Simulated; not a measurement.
# I(V) of Al(100) / 3 layers LiF / Al(100), part 2 of 2

Aim: the current through Al(100) / 3 layers LiF / Al(100) against voltage, with the density solved under bias.

unnamed code; plane-wave DFT, PBE+D3(BJ), PAW files; relaxation of a short slab with its lowest layers held (the session's first sound run).

So far. Step 2 (Relaxing the junction's middle): The largest force component on a free atom ends at 0.0068 eV/Å, under the tolerance of 0.03, after 4 steps.

### Step 3. The bias sweep

Bulk layers are now laid under and over the relaxed middle, so that the leads repeat exactly. The density is solved on a 7×7 mesh with one point along the slab's normal, since vacuum closes the cell; the transmission takes a finer 18×18 mesh, because tunnelling weighs small parts of the zone. The current is taken at 300 K, and the energy step of 0.036 eV resolves that Fermi function; the density is filled with the wider smearing of 0.1 eV, which the coarser mesh needs. The outer part of each lead acts as a reservoir.

This step: plane-wave DFT, PBE, PAW files; density and current solved under bias between two reservoirs (Landauer), middle relaxed in a short slab, bulk layers laid on.

System of this step: Al(100) / 3 layers LiF / Al(100). The cell holds 31 atoms: 25 Al, 3 F and 3 Li. Its edges and angles: a = 2.862 Å, b = 2.862 Å, c = 70.312 Å, α = 90.0°, β = 90.0°, γ = 90.0°. It derives from LiF and Al. Regions: left lead, 13 atoms (13 Al); barrier, 6 atoms (3 F and 3 Li); right lead, 12 atoms (12 Al). Vacuum lies along c.

input.yaml

```yaml
crystal:
  lattice:
    - [2.862347037, 0.0, 0.0]
    - [0.0, 2.862347037, 0.0]
    - [0.0, 0.0, 70.3118446634]
  atoms:
    - { symbol: Al, position: [0.0, 0.0, 0.0995564835] }
    - { symbol: Al, position: [0.5, 0.5, 0.1283423162] }
    - { symbol: Al, position: [0.0, 0.0, 0.1571281489] }
    - { symbol: Al, position: [0.5, 0.5, 0.1859139817] }
    - { symbol: Al, position: [0.0, 0.0, 0.2146998144] }
    - { symbol: Al, position: [0.5, 0.5, 0.2434856471] }
    - { symbol: Al, position: [0.0, 0.0, 0.2722714799] }
    - { symbol: Al, position: [0.5, 0.5, 0.3010573126] }
    - { symbol: Al, position: [0.0, 0.0, 0.3298431454] }
    - { symbol: Al, position: [0.5, 0.5, 0.3586289781] }
    - { symbol: Al, position: [0.0, 0.0, 0.3874148108] }
    - { symbol: Al, position: [0.5, 0.5, 0.4170734667] }
    - { symbol: Al, position: [0.0, 0.0, 0.4462271213] }
    - { symbol: F, position: [0.0, 0.0, 0.4862669817] }
    - { symbol: Li, position: [0.5, 0.5, 0.4865285546] }
    - { symbol: F, position: [0.5, 0.5, 0.5147121307] }
    - { symbol: Li, position: [0.0, 0.0, 0.5147132634] }
    - { symbol: F, position: [0.0, 0.0, 0.5431585227] }
    - { symbol: Li, position: [0.5, 0.5, 0.5428969073] }
    - { symbol: Al, position: [0.0, 0.0, 0.5832170861] }
    - { symbol: Al, position: [0.5, 0.5, 0.6125851892] }
    - { symbol: Al, position: [0.0, 0.0, 0.6413710219] }
    - { symbol: Al, position: [0.5, 0.5, 0.6701568546] }
    - { symbol: Al, position: [0.0, 0.0, 0.6989426874] }
    - { symbol: Al, position: [0.5, 0.5, 0.7277285201] }
    - { symbol: Al, position: [0.0, 0.0, 0.7565143529] }
    - { symbol: Al, position: [0.5, 0.5, 0.7853001856] }
    - { symbol: Al, position: [0.0, 0.0, 0.8140860183] }
    - { symbol: Al, position: [0.5, 0.5, 0.8428718511] }
    - { symbol: Al, position: [0.0, 0.0, 0.8716576838] }
    - { symbol: Al, position: [0.5, 0.5, 0.9004435165] }
kpoints:
  mp_grid: { grid: [7, 7, 1] }
hamiltonian:
  xc: pbe
scf:
  occupations: { method: fermi_dirac, width: 0.1 }
  max_iter: 80
output:
  current_voltage:
    leads: [[4, 6], [25, 27]]
    bias: [0.25, 0.5, 1.0]
    kmesh: [18, 18]
    de: 0.036
    electrode_ends: [12, 19]
  write_potential: true
  write_density: true
  volumetric_format: npy
  elf: true
```

Run with:

```console
dft run input.yaml --threads 8 --pin off --max-ram 14336MiB --backend cpu --events-out ev --progress --plain --runs-dir out
```

Numbers of over 12 decimals in the logs are rounded to 6 here.

The log of the run:

```text
[...]
Crystal: 31 atoms, lattice volume = 576.067 Å³
Basis set: ecut = 420 eV, 11271 PW (Γ)
Bands: 84, of which v1, the nominal top of the filled ones, is band 53 counted from 1 (52 counted from 0)
Symmetry: 8 space group operations
[...]
k-points: 10 of 49
[...]
SCF iter   1: F=—  HF=-16484.386341 eV  |F-HF|=—  |Δ(HF+E_count)|=         —  Δρ=2.56e-3  dr2=3.32e0  ethr=1.77e-3  ⟨swp⟩=10.2  Hψ=5194  notcnv=0  defer=42
[...]
SCF iter   8: F=-16484.321382 eV  HF=-16484.321382 eV  |F-HF|=2.34e-8  |Δ(HF+E_count)|=   3.18e-9  Δρ=3.06e-6  dr2=4.44e-8  ethr=9.52e-11  ⟨swp⟩=19.2  Hψ=4093  notcnv=0
SCF 1 converged in 8 iterations: F = -16484.321382 eV  dr2 = 4.44e-8
[...]
bias +0 V, iteration  1: dr2 8.01e-2 eV, mean Fermi level 5.4016 eV
bias +0 V, iteration  2: dr2 5.20e-4 eV, mean Fermi level 5.3968 eV
bias +0 V, iteration  3: dr2 7.72e-5 eV, mean Fermi level 5.3964 eV
bias +0 V, iteration  4: dr2 3.68e-6 eV, mean Fermi level 5.3962 eV
bias +0 V, iteration  5: dr2 5.41e-7 eV, mean Fermi level 5.3960 eV
bias +0 V, iteration  6: dr2 7.80e-8 eV, mean Fermi level 5.3960 eV
bias +0.25 V, iteration  1: dr2 3.01e1 eV, mean Fermi level 5.3868 eV
bias +0.25 V, iteration  2: dr2 2.60e0 eV, mean Fermi level 5.3913 eV
bias +0.25 V, iteration  3: dr2 2.95e-3 eV, mean Fermi level 5.3925 eV
bias +0.25 V, iteration  4: dr2 1.40e-4 eV, mean Fermi level 5.3921 eV
bias +0.25 V, iteration  5: dr2 1.36e-5 eV, mean Fermi level 5.3922 eV
bias +0.25 V, iteration  6: dr2 2.65e-6 eV, mean Fermi level 5.3922 eV
bias +0.25 V, iteration  7: dr2 4.42e-7 eV, mean Fermi level 5.3922 eV
bias +0.25 V, iteration  8: dr2 5.54e-8 eV, mean Fermi level 5.3922 eV
bias +0.5 V, iteration  1: dr2 6.76e-6 eV, mean Fermi level 5.3883 eV
bias +0.5 V, iteration  2: dr2 6.74e-7 eV, mean Fermi level 5.3885 eV
bias +0.5 V, iteration  3: dr2 3.49e-7 eV, mean Fermi level 5.3887 eV
bias +0.5 V, iteration  4: dr2 7.08e-8 eV, mean Fermi level 5.3887 eV
bias +1 V, iteration  1: dr2 8.04e-5 eV, mean Fermi level 5.3813 eV
bias +1 V, iteration  2: dr2 1.52e-5 eV, mean Fermi level 5.3821 eV
bias +1 V, iteration  3: dr2 3.53e-6 eV, mean Fermi level 5.3827 eV
bias +1 V, iteration  4: dr2 2.26e-7 eV, mean Fermi level 5.3828 eV
bias +1 V, iteration  5: dr2 7.63e-8 eV, mean Fermi level 5.3828 eV
transmission: 231 of 2255 steps passed
transmission: 451 of 2255 steps passed
[...]
transmission: 2255 of 2255 steps passed
[...]
SCF converged after 8 iterations
Free energy (F): -16484.321382 eV
[...]
Internal energy: -16484.013919 eV  (E = F + TS)
E sigma→0 (E₀):  -16484.167651 eV
Entropy (-TS):   -0.307463 eV (-9.918 meV/atom)
Fermi energy:    5.407144 eV
[...]
--- Band table (eV; the first three rows and the last of 10) ---
  k-point 0: bands = [... 49 lower, 8.6724, 9.2752, 9.5377, 10.0698, 10.3562, 10.6542, 10.6698, 10.8331, ... 27 higher]
  k-point 1: bands = [... 49 lower, 7.2056, 7.2947, 7.3731, 7.6561, 7.7250, 7.8134, 7.8904, 8.1414, ... 27 higher]
  k-point 2: bands = [... 49 lower, 4.2998, 4.4583, 4.6284, 4.9487, 5.2096, 5.5382, 5.8951, 6.1352, ... 27 higher]
  k-point 9: bands = [... 49 lower, 4.6064, 4.7929, 4.8314, 4.9025, 5.2528, 5.2555, 5.2943, 5.4484, ... 27 higher]
--- Current–voltage curve ---
  leads      : [4, 6] from 7.00 to 27.24 and [25, 27] from 43.07 to 63.31 Å, reservoirs outside 19.88 and 50.43
  electrodes : end at 31.38 and 41.01 Å
  density    : 133 bands, filled at a thermal energy of 1.000e-1 eV; current at 300 K
  bias (V)   current (A)   every other point   every other energy   edges, levels   drop (V)   electrons moved   misfit (meV)   iterations
        +0      0.0000e0            0.0000e0             0.0000e0        0.0000e0     +0.000            0.00e0           27.2   6
     +0.25     1.1186e-9          9.3358e-10            1.1307e-9      1.8001e-12     +0.248           1.60e-3           28.0   8
      +0.5     2.7589e-9           2.1808e-9            2.7593e-9      1.6438e-11     +0.496           3.21e-3           28.9   4
        +1     6.1307e-9           7.5395e-9            6.1306e-9      2.7164e-11     +0.992           6.43e-3           30.3   5
  At 0 V the conductance is 1.2865e-7 S, 1.5702e12 S/m².
```

Wall time 3.8 min (8 threads of AMD EPYC 7R43, shared host); peak memory 3.3 GiB; 24 min of CPU time.

This run has no spin polarisation although its electron count is odd.

This step gave:

| Item | Value |
| --- | --- |
| free energy | -16484.3214 eV |
| energy at zero smearing | -16484.1677 eV |
| Fermi energy | 5.407 eV |
| conductance at 0 V | 1.57e12 S/m² |
| conductance at 0 V per cell | 0.001660 G₀ |
| current at 0.25 V | 1.12e-9 A |
| voltage drop at 0.25 V | 0.2479 V |
| current at 0.5 V | 2.76e-9 A |
| voltage drop at 0.5 V | 0.4959 V |
| current at 1 V | 6.13e-9 A |
| voltage drop at 1 V | 0.9923 V |
| cell area | 8.193 Å² |
| I/V at the lowest positive bias, per cell | 5.77e-5 G₀ |

Cell area 8.193 Å². Current through one cell, I against bias:

```tsv
bias (V)	current through one cell, I (nA)
0.000	0
0.250	1.12
0.500	2.76
1.000	6.13
```

Curves for up to five of the biases; the window between the two Fermi levels is ±V/2. The transmission per spin, zone mean by energy, zero at the mean Fermi level; read off at these points:

```tsv
energy (eV)	0 V	0.25 V	0.5 V	1 V
-0.792	-	-	-	3.9e-5
-0.720	-	-	-	3.8e-5
-0.648	-	-	-	9.6e-5
-0.612	-	-	-	9.1e-5
-0.540	-	-	4.0e-5	4.5e-5
-0.468	-	-	4.2e-5	5.8e-5
-0.396	-	4.0e-5	2.8e-4	4.2e-5
-0.360	-	4.1e-5	1.2e-4	3.4e-5
-0.288	3.8e-5	6.3e-5	4.6e-5	3.7e-5
-0.216	5.0e-5	2.7e-4	6.6e-5	4.1e-5
-0.144	0.00202	4.5e-5	4.1e-5	3.7e-5
-0.108	0.00896	5.0e-5	3.8e-5	3.2e-5
-0.036	5.1e-5	5.1e-5	3.5e-5	3.1e-5
0.000	0.00276	4.1e-5	3.8e-5	3.4e-5
0.036	0.00452	4.0e-5	4.9e-5	5.9e-5
0.108	4.3e-5	4.1e-5	4.1e-5	1.2e-4
0.144	4.8e-5	4.7e-5	5.0e-5	1.0e-4
0.216	5.4e-5	4.7e-5	3.7e-5	3.8e-5
0.288	0.00210	3.8e-5	1.2e-4	4.4e-5
0.360	-	4.1e-5	2.9e-4	5.3e-5
0.396	-	5.2e-5	1.5e-4	3.9e-5
0.468	-	-	4.3e-5	3.3e-5
0.540	-	-	1.0e-4	8.7e-5
0.612	-	-	-	3.9e-5
0.648	-	-	-	3.6e-5
0.720	-	-	-	3.3e-5
0.792	-	-	-	4.5e-5
```

Open channels of the leads at 0 V, zone mean against energy, zero at the Fermi level:

```tsv
energy (eV)	channels left	channels right
-0.288	1.53	1.53
-0.252	1.53	1.53
-0.216	1.56	1.56
-0.180	1.55	1.55
-0.144	1.58	1.58
-0.108	1.58	1.58
-0.072	1.56	1.56
-0.036	1.68	1.68
0.000	1.71	1.73
0.036	1.73	1.73
0.072	1.69	1.69
0.108	1.71	1.71
0.144	1.69	1.71
0.180	1.68	1.68
0.216	1.70	1.75
0.252	1.77	1.77
0.288	1.80	1.80
```

Hartree potential energy less that at 0 V, planar mean against z:

```tsv
z (Å)	0.25 V (eV)	0.5 V (eV)	1 V (eV)
0	-0.00395	-0.0105	-0.0309
2	0.0430	0.0846	0.163
4	0.0893	0.178	0.354
6	0.121	0.242	0.485
8	0.121	0.243	0.487
10	0.121	0.242	0.487
12	0.121	0.242	0.486
14	0.121	0.242	0.486
16	0.121	0.242	0.486
18	0.121	0.242	0.486
20	0.121	0.242	0.486
22	0.121	0.242	0.486
24	0.121	0.242	0.486
26	0.121	0.243	0.487
28	0.121	0.242	0.486
30	0.121	0.243	0.488
32	0.122	0.245	0.492
34	0.0695	0.139	0.280
36	0.00196	0.00415	0.00956
38	-0.0673	-0.134	-0.267
40	-0.126	-0.251	-0.501
42	-0.129	-0.257	-0.513
44	-0.128	-0.257	-0.512
46	-0.129	-0.257	-0.513
48	-0.128	-0.256	-0.511
50	-0.127	-0.254	-0.506
52	-0.125	-0.249	-0.498
54	-0.128	-0.256	-0.509
56	-0.130	-0.258	-0.515
58	-0.130	-0.260	-0.518
60	-0.128	-0.257	-0.512
62	-0.129	-0.259	-0.512
64	-0.130	-0.258	-0.514
66	-0.103	-0.209	-0.432
68	-0.0579	-0.120	-0.254
70	-0.0113	-0.0253	-0.0611
```

Electrostatic potential energy in the ca plane at fractional y = 0.000, with atoms of Al and F and Li within 0.2 Å of it. With pseudopotentials it is smooth inside the atoms' cores, unlike the true potential.

Ten even steps from '0' (-32 eV) to '9' (8 eV), each cell a mean:
```
99997467568999985675589960029841279600299864
99998555579999986555689996589976789965899985
99999877899999998777899999999999999999999998
99999988999999999989999999999999999999999999
99999888899999999888999999999999999999999998
99998755689999997656799999899988899998999986
99997555579999985565589982159863489721599974
99996577568999975686579950018830169400199865
```
Columns run along c (16.0 Å, from fractional 0.35 to 0.58 of the cell; values clipped at the 3rd and 97th percentile), rows up along a (2.9 Å). Atoms in or near the plane, at fractional coordinates: Al at (0.39, 0.00), Al at (0.45, 0.00), F at (0.49, 0.00), Li at (0.51, 0.00), F at (0.54, 0.00).

Valence density in the ca plane at fractional y = 0.000, with atoms of Al and F and Li within 0.2 Å of it. It is the smooth field of the valence electrons, not physical close to the nuclei.

Values in units of 1e0 e/Å³, 5 rows by 16 columns, each cell a mean:
```
0.1 0.2 0.1 0.2 0.1 0.2 0.1 0.1 0.3 4.7 0.5 2.0 0.4 4.7 0.5 0.1
0.2 0.2 0.2 0.2 0.2 0.2 0.2 0.1 0.1 0.3 0.1 0.1 0.1 0.3 0.1 0.1
0.2 0.2 0.2 0.2 0.2 0.2 0.2 0.1 0.0 0.1 0.0 0.1 0.0 0.1 0.0 0.1
0.2 0.2 0.2 0.2 0.2 0.2 0.2 0.1 0.1 0.9 0.2 0.1 0.1 0.9 0.2 0.1
0.1 0.2 0.1 0.2 0.1 0.2 0.1 0.1 0.4 7.4 0.7 3.8 0.5 7.4 0.6 0.1
```
Columns run along c (16.0 Å, from fractional 0.35 to 0.58 of the cell), rows up along a (2.9 Å). Atoms in or near the plane, at fractional coordinates: Al at (0.39, 0.00), Al at (0.45, 0.00), F at (0.49, 0.00), Li at (0.51, 0.00), F at (0.54, 0.00).

ELF in the ca plane at fractional y = 0.000, with atoms of Al and F and Li within 0.2 Å of it. It is the smooth field of the valence electrons, not physical close to the nuclei.

Ten even steps from '0' (0.16 × 1e-1) to '9' (9.80 × 1e-1), each cell a mean:
```
22245100144322343011441377686039703776851252
43445522465434455335741267774001002677730266
55556666665555556678741024431000000244310268
66656666655566655677741000000000000000000367
55556666655556556678741011210000000012100367
44456644565444556557741146752000001467520267
32345300254333454112541278775016403787851264
22244112044222342141441476576159904765761251
```
Columns run along c (16.0 Å, from fractional 0.35 to 0.58 of the cell), rows up along a (2.9 Å). Atoms in or near the plane, at fractional coordinates: Al at (0.39, 0.00), Al at (0.45, 0.00), F at (0.49, 0.00), Li at (0.51, 0.00), F at (0.54, 0.00).

The biased cycles converged, and the potential of a lead differs from one period to the next by at most 30 meV, within some hundredths of an eV as wanted.

By hand: at 1 V the transmission averages 9.1e-5 per spin between −V/2 and V/2, so I ≈ G0 T V = 7.748×10⁻⁵ S × 9.1e-5 × 1 V = 7.0e-9 A, against 6.1e-9 A from the program's sum. The plain mean is rough: it gives the window sharp edges and knows nothing of levels between the steps.

### Step 4. Differences of the sweep

This step: plane-wave DFT, PBE, PAW files; density and current solved under bias between two reservoirs (Landauer), differences of the sweep.

The dI/dV by differences by bias:

```tsv
bias (V)	dI/dV by differences (G0 a cell)
0.125	5.8e-5
0.375	8.5e-5
0.750	8.7e-5
```

### Step 5. What came out

- conductance at 0 V: 1.6e12 S/m²
- current density at 0.25 V: 1.37e10 A/m²
- current density at 0.5 V: 3.37e10 A/m²
- current density at 1 V: 7.48e10 A/m²
- voltage drop at 1 V: 0.992 V

The junction passes 7.5e10 A/m² at 1 V and has a conductance of 1.6e12 S/m² at 0 V. With 0.0017 G0 per surface cell the junction is in the tunnelling regime. 99.2 % of the bias falls between the cuts in the two leads at 1 V, the rest at the reservoirs. I/V changes by a factor of 1.4 from 0.25 to 1 V: the curve is superlinear. The conductance at 0 V is 29 times I/V at 0.25 V: the 0 V transmission averaged over ±0.125 eV is 0.0024; the step from there to 5.8e-5 is the change of the transmission under bias. Inside the window of the last bias the transmission varies by a factor of 14, so the current hangs on where the levels lie against the Fermi energies. On every other k-point the current differs by up to 23 % (at 1 V), so the mesh isn't converged. A semilocal functional makes the barrier's gap too small, which is expected to leave the current too high. The LiF is strained by 0.55 % in plane.

[Logs are printed without paths, hosts, clocks, repeated set-up lines and the standing remarks that a program may print on its own settings, such as how far it seeks lower states.]

[Hosts, paths, dates, database ids (printed as entryN), source tags and the programs' standing remarks are cut or masked in the printed files.]
